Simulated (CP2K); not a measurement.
**NEXAFS of 2-chlorothiophene from linear-response TDDFT**

Wanted: line positions and strengths at the S L₂,₃ edge of 2-chlorothiophene.

Program: CP2K 2026.2. Level of theory: linear-response TDDFT with core-valence separation, all-electron GAPW. Results are calculated unless marked as measured.

## Step 1: The structure

Bond lengths: Cl1–C2 1.717 Å, C2–C3 1.371 Å, C3–C4 1.428 Å, C4–C5 1.380 Å, C2–S6 1.693 Å, C5–S6 1.716 Å, C3–H7 1.083 Å, C4–H8 1.083 Å, C5–H9 1.082 Å. Angles: Cl1–C2–C3 126.6°, Cl1–C2–S6 119.8°, C3–C2–S6 113.5°, C2–C3–C4 111.2°, C2–C3–H7 124.0°, C4–C3–H7 124.9°, C3–C4–C5 112.0°, C3–C4–H8 124.6°, C5–C4–H8 123.4°, C4–C5–S6 111.9°, C4–C5–H9 127.9°, S6–C5–H9 120.1°, C2–S6–C5 91.4°.

## Step 2: Relaxing the start structure

The start structure is a rough guess, built from the bonding pattern.

run.inp

```
&GLOBAL
  PROJECT mol
  RUN_TYPE GEO_OPT
  PRINT_LEVEL LOW
  PREFERRED_DIAG_LIBRARY SCALAPACK
&END GLOBAL
&MOTION
  &GEO_OPT
    OPTIMIZER BFGS
    MAX_ITER 60
    MAX_FORCE 6.0E-4
    MAX_DR 6.0E-3
    RMS_DR 3.0E-3
  &END GEO_OPT
&END MOTION
&FORCE_EVAL
  &DFT
    BASIS_SET_FILE_NAME BASIS_MOLOPT_UZH
    POTENTIAL_FILE_NAME POTENTIAL_UZH
    CHARGE 0
    &MGRID
      CUTOFF 320
      REL_CUTOFF 40
    &END MGRID
    &SCF
      EPS_SCF 1.0E-6
      MAX_SCF 60
    &END SCF
    &XC
      &XC_FUNCTIONAL PBE
      &END XC_FUNCTIONAL
    &END XC
  &END DFT
  &SUBSYS
    &CELL
      ABC 13 13 13
      PERIODIC XYZ
    &END CELL
    &TOPOLOGY
      &CENTER_COORDINATES
      &END CENTER_COORDINATES
    &END TOPOLOGY
    &COORD
      Cl    2.885500    0.719100   -0.097100
      C     1.194300    0.430100   -0.026700
      C     0.567400   -0.786600   -0.113400
      C    -0.849800   -0.644300   -0.015400
      C    -1.227200    0.674000    0.140800
      S     0.125700    1.728500    0.168200
      H     1.087900   -1.727400   -0.239600
      H    -1.555500   -1.465300   -0.057200
      H    -2.228100    1.071800    0.240300
    &END COORD
    &KIND Cl
      BASIS_SET TZV2P-MOLOPT-PBE-GTH-q7
      POTENTIAL GTH-PBE-q7
    &END KIND
    &KIND C
      BASIS_SET TZV2P-MOLOPT-PBE-GTH-q4
      POTENTIAL GTH-PBE-q4
    &END KIND
    &KIND S
      BASIS_SET TZV2P-MOLOPT-PBE-GTH-q6
      POTENTIAL GTH-PBE-q6
    &END KIND
    &KIND H
      BASIS_SET TZV2P-MOLOPT-PBE-GTH-q1
      POTENTIAL GTH-PBE-q1
    &END KIND
  &END SUBSYS
&END FORCE_EVAL
```

Launch:

```sh
OMP_NUM_THREADS=2 cp2k.psmp -i run.inp -o run.out
```

Numbers of over 12 decimals in the logs are rounded to 6 here.

The program printed:

```text
 [... set-up and first SCF ...]
    17 DIIS/Diag.  0.64E-06    1.7     0.00000092       -49.6984890484 -7.39E-13
  *** SCF run converged in    17 steps ***
  Electronic density on regular grids:        -32.0000000000        0.0000000000
  Core density on regular grids:               31.9999999972       -0.0000000028
  Total charge density on r-space grids:       -0.0000000027
  Total charge density g-space grids:          -0.0000000027
  Overlap energy of the core charge distribution:               2.02491e-06
[...]
Total charge density on r-space grids:       -0.0000000027
  Total charge density g-space grids:          -0.0000000027
  Overlap energy of the core charge distribution:               1.8856e-06
  Self energy of the core charge distribution:               -115.420388
  Core Hamiltonian energy:                                     31.167996
  Hartree energy:                                              47.699206
  Exchange-correlation energy:                                -13.146119
  Total energy:                                               -49.699304
 ENERGY| Total FORCE_EVAL ( QS ) energy [hartree]            -49.699304
```

The job ended after 2.9 min (2 threads of Arm Neoverse V2, shared host; peak memory 1.1 GiB; 4.9 min of CPU time).

The optimisation converged. Bond lengths (Å): Cl1–C2 1.721, C2–C3 1.377, C2–S6 1.729, C3–C4 1.424, C4–C5 1.376, C5–S6 1.721, C–H 1.085 to 1.088.

## Step 3: S L₂,₃ edge, PBEh(45%), aug-pc-1

One atom of each bonding pattern is excited: S6 (bonded to 2 C).

run.inp

```
&GLOBAL
  PROJECT mol
  RUN_TYPE ENERGY
  PRINT_LEVEL LOW
  PREFERRED_DIAG_LIBRARY SCALAPACK
&END GLOBAL
&FORCE_EVAL
  &DFT
    BASIS_SET_FILE_NAME EMSL_BASIS_SETS
    POTENTIAL_FILE_NAME POTENTIAL
    AUTO_BASIS RI_XAS MEDIUM
    CHARGE 0
    &MGRID
      CUTOFF 300
      REL_CUTOFF 50
      NGRIDS 5
    &END MGRID
    &QS
      METHOD GAPW
    &END QS
    &POISSON
      PERIODIC NONE
      PSOLVER WAVELET
    &END POISSON
    &SCF
      SCF_GUESS ATOMIC
      EPS_SCF 1.0E-07
      MAX_SCF 60
    &END SCF
    &RELATIVISTIC
      METHOD ZORA
      ZORA_TYPE MP
      TRANSFORMATION ATOM
    &END RELATIVISTIC
    &XC
      &XC_FUNCTIONAL
        &HYB_GGA_XC_PBEH
          _BETA 0.45
        &END HYB_GGA_XC_PBEH
      &END XC_FUNCTIONAL
      &HF
        FRACTION 0.45
        &MEMORY
          MAX_MEMORY 4800
        &END MEMORY
      &END HF
    &END XC
    &XAS_TDP
      &DONOR_STATES
        DEFINE_EXCITED BY_INDEX
        ATOM_LIST 6
        STATE_TYPES 2p
        N_SEARCH 14
        LOCALIZE
      &END DONOR_STATES
      TAMM_DANCOFF T
      N_EXCITED 16
      EXCITATIONS RCS_SINGLET
      EXCITATIONS RCS_TRIPLET
      SOC
      GRID S 150 200
      &KERNEL
        RI_REGION 3
        &XC_FUNCTIONAL
          &HYB_GGA_XC_PBEH
            _BETA 0.45
          &END HYB_GGA_XC_PBEH
        &END XC_FUNCTIONAL
        &EXACT_EXCHANGE
          FRACTION 0.45
        &END EXACT_EXCHANGE
      &END KERNEL
    &END XAS_TDP
    &LOCALIZE
    &END LOCALIZE
  &END DFT
  &SUBSYS
    &CELL
      ABC 14 14 14
      PERIODIC NONE
    &END CELL
    &TOPOLOGY
      &CENTER_COORDINATES
      &END CENTER_COORDINATES
    &END TOPOLOGY
    &COORD
      Cl    2.907873    0.710720   -0.100494
      C     1.212222    0.426116   -0.026509
      C     0.565937   -0.786328   -0.111374
      C    -0.846805   -0.636229   -0.013815
      C    -1.239743    0.673222    0.141397
      S     0.108396    1.742724    0.170460
      H     1.084958   -1.732344   -0.240076
      H    -1.547270   -1.467361   -0.058572
      H    -2.245568    1.069480    0.238983
    &END COORD
    &KIND Cl
      BASIS_SET aug-pc-1
      POTENTIAL ALL
    &END KIND
    &KIND C
      BASIS_SET aug-pc-1
      POTENTIAL ALL
    &END KIND
    &KIND S
      BASIS_SET aug-pc-1
      POTENTIAL ALL
    &END KIND
    &KIND H
      BASIS_SET aug-pc-1
      POTENTIAL ALL
    &END KIND
  &END SUBSYS
&END FORCE_EVAL
```

The program printed:

```text
[banner, memory and clock lines left out]
 [... set-up lines ...]
 [... banner ...]
 TOTAL NUMBERS AND MAXIMUM NUMBERS
  Total number of            - Atomic kinds:                                   4
                             - Atoms:                                          9
                             - Shell sets:                                    63
                             - Shells:                                        73
                             - Primitive Cartesian functions:                127
                             - Cartesian basis functions:                    185
                             - Spherical basis functions:                    173
  Maximum angular momentum of the orbital basis functions:                     2
 SCF PARAMETERS         Density guess:                                    ATOMIC
                        max_scf:                                              60
                        max_scf_history:                                       0
                        max_diis:                                              4
                        eps_scf:                                        1.00E-07
                        eps_scf_history:                                0.00E+00
                        eps_diis:                                       1.00E-01
                        eps_eigval:                                     1.00E-05
                        level_shift [a.u.]:                             0.000000
                        Mixing method:                           DIRECT_P_MIXING
                        No outer SCF
 Extrapolation method: initial_guess
 Number of electrons:                                                         60
 Number of occupied orbitals:                                                 30
 Number of molecular orbitals:                                                30
 Number of orbital functions:                                                173
 Number of independent orbital functions:                                    173
 SCF WAVEFUNCTION OPTIMIZATION
  Step     Update method      Time    Convergence         Total energy    Change
     1 P_Mix/Diag. 0.40E+00   15.4     0.97723777     -1017.6064087749 -1.02E+03
     2 P_Mix/Diag. 0.40E+00    4.4     0.67745324     -1016.7033615128  9.03E-01
     3 P_Mix/Diag. 0.40E+00    4.5     0.46845423     -1016.2818899719  4.21E-01
     4 P_Mix/Diag. 0.40E+00    4.4     0.31624308     -1016.0732357018  2.09E-01
     5 P_Mix/Diag. 0.40E+00    4.5     0.20838465     -1015.9644347354  1.09E-01
     6 P_Mix/Diag. 0.40E+00    4.4     0.13540375     -1015.9052438146  5.92E-02
     7 P_Mix/Diag. 0.40E+00    4.3     0.08721914     -1015.8720016694  3.32E-02
     8 DIIS/Diag.  0.19E-02    4.4     0.06151816     -1015.8529094898  1.91E-02
     9 DIIS/Diag.  0.17E-03    4.4     0.00023415     -1015.8255821971  2.73E-02
    10 DIIS/Diag.  0.25E-03    4.5     0.00051397     -1015.8255819551  2.42E-07
    11 DIIS/Diag.  0.10E-03    4.6     0.00012869     -1015.8255823738 -4.19E-07
    12 DIIS/Diag.  0.40E-04    4.5     0.00004206     -1015.8255824079 -3.41E-08
    13 DIIS/Diag.  0.12E-04    4.5     0.00001182     -1015.8255824108 -2.91E-09
    14 DIIS/Diag.  0.41E-05    4.5     0.00000491     -1015.8255824110 -2.74E-10
    15 DIIS/Diag.  0.16E-05    4.6     0.00000181     -1015.8255824111 -2.49E-11
    16 DIIS/Diag.  0.65E-06    4.5     0.00000046     -1015.8255824111 -1.36E-12
    17 DIIS/Diag.  0.25E-06    4.5     0.00000021     -1015.8255824111  1.14E-13
    18 DIIS/Diag.  0.12E-06    4.5     0.00000012     -1015.8255824111 -1.36E-12
    19 DIIS/Diag.  0.85E-07    4.5     0.00000006     -1015.8255824111  5.68E-13
  *** SCF run converged in    19 steps ***
  Electronic density on regular grids:        -39.0745956473       20.9254043527
  Core density on regular grids:               60.0000000000       -0.0000000000
  Hard and soft densities (Lebedev):         -255.1224465988     -234.1970418300
  Total Rho_soft + Rho1_hard - Rho1_soft      -60.0000004160
  Total charge density (r-space):              -0.0000004160
  Total Rho_soft + Rho0_soft (g-space):         0.0000000627
  Overlap energy of the core charge distribution:               7.45157e-06
  Self energy of the core charge distribution:               -491.468327
  Core Hamiltonian energy:                                   -525.656216
  Hartree energy:                                             147.621476
  Exchange-correlation energy:                                -11.502773
  Hartree-Fock Exchange energy:                               -33.459670
  GAPW| Exc from hard and soft atomic rho1:                   -31.412906
  GAPW| local Eh = 1 center integrals:                        -69.947174
  Total energy:                                             -1015.825582
  !===========================================================================!
  !                              XAS TDP                                      !
  !    Starting TDDFPT driven X-rays absorption spectroscopy calculations     !
  !===========================================================================!
  # Create and initialize the XAS_TDP environment
 LOCALIZE| The spread relative to a set of orbitals is computed
 LOCALIZE| Orbitals to be localized: Those with index between          1 and       14
 LOCALIZE| Spread defined by the Berry phase operator
 LOCALIZE| Optimal unitary transformation generated by Jacobi algorithm
  XAS_TDP| Reference calculation: Restricted Closed-Shell Kohn-Sham
  XAS_TDP| Tamm-Dancoff Approximation (TDA): On
  XAS_TDP| Transition Dipole Representation: VELOCITY
  XAS_TDP| EPS_PGF_XAS: 1.0E-05 (= EPS_PGF_ORB)
  XAS_TDP| EPS_FILTER: 1.0E-10
  XAS_TDP| Radial Grid(s) Info: Kind,  na,  nr
                                   S, 150, 200
  XAS_TDP| RI Region's Radius:  3.00 Ang
  XAS_TDP| XC Kernel Functional(s) used for the kernel:
 [... set-up lines ...]
  XAS_TDP| Exact Exchange Kernel: Yes
  EXACT_EXCHANGE| Scale: 0.450
  EXACT_EXCHANGE| Potential : Coulomb
  EXACT_EXCHANGE| EPS_SCREENING: 1.0E-08
  XAS_TDP| Overlap matrix occupation:  1.00
  # Localizing core orbitals for better identification
    Spread Functional     sum_in -w_i ln(|z_in|^2)    sum_in w_i(1-|z_in|^2)
                          sum_in w_i(1-|z_in|^2)/n
    Initial Spread (Berry) :                 4.9521242376        4.8467165383
                                             0.3461940385
    Localization by iterative Jacobi rotation
    Localization  for spin   1 converged in   7587 iterations
    Spread Functional     sum_in -w_i ln(|z_in|^2)    sum_in w_i(1-|z_in|^2)
                          sum_in w_i(1-|z_in|^2)/n
    Total Spread (Berry) :                   1.8858379097        1.8829085311
                                             0.1344934665
  # Diagonalize localized MOs wrt the KS matrix in the subspace of each excited
    atom for better donor state identification.
  # Assign the relevant subset of the   14  lowest energy MOs to excited atoms
                    Associated    Associated        Distance to   MO spread (Ang^2)
  Spin  MO index    atom index     atom kind    MO center (Ang)   -w_i ln(|z_ij|^2)
     1         2             6             S          2.523E-06           3.549E-03
     1         8             6             S          2.048E-03           7.608E-02
     1        12             6             S          2.157E-04           6.827E-02
     1        13             6             S          1.844E-03           6.821E-02
     1        14             6             S          4.346E-05           6.815E-02
  # Integrating the xc kernel on the atomic grids ...
      Excited atom, natoms in RI_REGION:
                 6                    7
  # Computing the RI 3-center Coulomb integrals ...
  # Computing the RI 3-center Exchange integrals for batch    1(/   1) of 1 atoms of kind: S
  # Start of calculations for donor state of type 2p for atom   6 of kind S
    The following localized MO(s) have been associated with the donor state(s)
    based on the overlap with the components of a minimal STO basis:
                                             Spin   MO index     overlap(sum)
                                                1         12          1.25550
                                                1         13          1.24329
                                                1         14          1.14608
    The next best overlap for spin 1 is 0.00842 for MO with index    8
    Mulliken population analysis retricted to the associated MO(s) yields:
                                                  Spin  MO index     charge
                                                     1        12      1.002
                                                     1        13      1.000
                                                     1        14      1.000
    Calculations done:
    First singlet XAS excitation energy (eV):                164.122461
    First triplet XAS excitation energy (eV):                163.837337
    First SOC XAS excitation energy (eV):                    163.506143
  !===========================================================================!
  !     End of TDDFPT driven X-rays absorption spectroscopy calculations      !
  !===========================================================================!
 ENERGY| Total FORCE_EVAL ( QS ) energy [hartree]          -1015.825582
```

It took 1.8 min on 2 threads; peak memory 2.1 GiB; 3 min of CPU time.

173 basis functions. The leading line of an atom is its first one with 35 % of the strongest within 2.5 eV of its lowest line over the strength cut. The first lines with a strength over 0.0003, states within 0.01 eV together:

```tsv
atom	energy (eV)	states	strength, one atom
S6 (bonded to 2 C)	163.69	2	0.0019
	163.77	3	0.0007
	163.82	1	0.0004
	163.96	2	0.0005
	164.19	1	0.0018
	164.82	1	0.0021
	164.99	1	0.0009
```

Broadened with Gaussians of full width 0.5 eV, alike atoms added (oscillator strength per eV; rows of zeros left out):

```tsv
E (eV)	sum
163.25	0.001
163.50	0.004
163.75	0.007
164.00	0.006
164.25	0.004
164.50	0.003
164.75	0.005
165.00	0.009
165.25	0.013
165.50	0.017
165.75	0.019
166.00	0.009
166.25	0.004
166.50	0.009
166.75	0.019
167.00	0.021
167.25	0.010
167.50	0.006
167.75	0.006
168.00	0.007
168.25	0.008
168.50	0.007
168.75	0.005
169.00	0.003
169.25	0.003
169.50	0.002
169.75	0.002
170.00	0.001
170.25	0.001
```

## Step 4: GW2X correction, S L₂,₃ edge

Changed: GW2X switched on. The orbitals of the earlier run with this functional and basis are copied in, so most of the SCF is skipped.

Edit run.inp of step 3 so:

```diff
@@ -25,3 +25,3 @@
     &SCF
-      SCF_GUESS ATOMIC
+      SCF_GUESS RESTART
       EPS_SCF 1.0E-07
@@ -72,2 +72,4 @@
       &END KERNEL
+      &GW2X
+      &END GW2X
     &END XAS_TDP
```

The program printed:

```text
 [... SCF ...]
 Total energy:                                             -1015.825582
 [...]
  # Start of calculations for donor state of type 2p for atom   6 of kind S
    The following localized MO(s) have been associated with the donor state(s)
    based on the overlap with the components of a minimal STO basis:
                                             Spin   MO index     overlap(sum)
                                                1         12          1.25550
                                                1         13          1.24329
                                                1         14          1.14608
    The next best overlap for spin 1 is 0.00842 for MO with index    8
    Mulliken population analysis retricted to the associated MO(s) yields:
                                                  Spin  MO index     charge
                                                     1        12      1.002
                                                     1        13      1.000
                                                     1        14      1.000
    - GW2X correction for donor MO with spin  1 and MO index   12:
                             iteration                convergence (eV)
                                     1                        9.346966
                                     2                        1.206496
                                     3                        0.008744
      Final GW2X shift for this donor MO (eV):   2.667648
    - GW2X correction for donor MO with spin  1 and MO index   13:
                             iteration                convergence (eV)
                                     1                        9.362137
[...]
Final GW2X shift for this donor MO (eV):   2.723737
    - GW2X correction for donor MO with spin  1 and MO index   14:
                             iteration                convergence (eV)
[...]
2                        1.233262
                                     3                        0.009191
      Final GW2X shift for this donor MO (eV):   2.700272
    Calculations done:
    First singlet XAS excitation energy (eV):                166.822731
    First triplet XAS excitation energy (eV):                166.508660
    First SOC XAS excitation energy (eV):                    166.185963
    Ionization potentials for XPS (GW2X + SOC):              171.881471
                                                             170.809901
                                                             170.685771
  !===========================================================================!
  !     End of TDDFPT driven X-rays absorption spectroscopy calculations      !
  !===========================================================================!
 ENERGY| Total FORCE_EVAL ( QS ) energy [hartree]          -1013.805055
```

The job ended after 34 s (2 threads; peak memory 2.1 GiB).

The closing ENERGY line (-1013.805 Ha) differs from the SCF total energy (-1015.826 Ha); it is printed after the GW2X step and isn't used here.

The lowest line over the strength cut lies at 166.39 eV, against 163.69 eV (PBEh(45%), aug-pc-1).

Core ionisation energies at this level: S6 170.69/170.81/171.88 eV; the 2p½ level lies 1.13 eV above the 2p3/2 pair.

(Continued in part 2 of 2.)

[Banner, clock and machine lines of the logs are left out without a mark of their own.]

[Logs are printed without paths, hosts, clocks, repeated set-up lines and the standing remarks that a program may print on its own settings, such as how far it seeks lower states.]

[Hosts, paths, dates, database ids (printed as entryN), source tags and the programs' standing remarks are cut or masked in the printed files.]
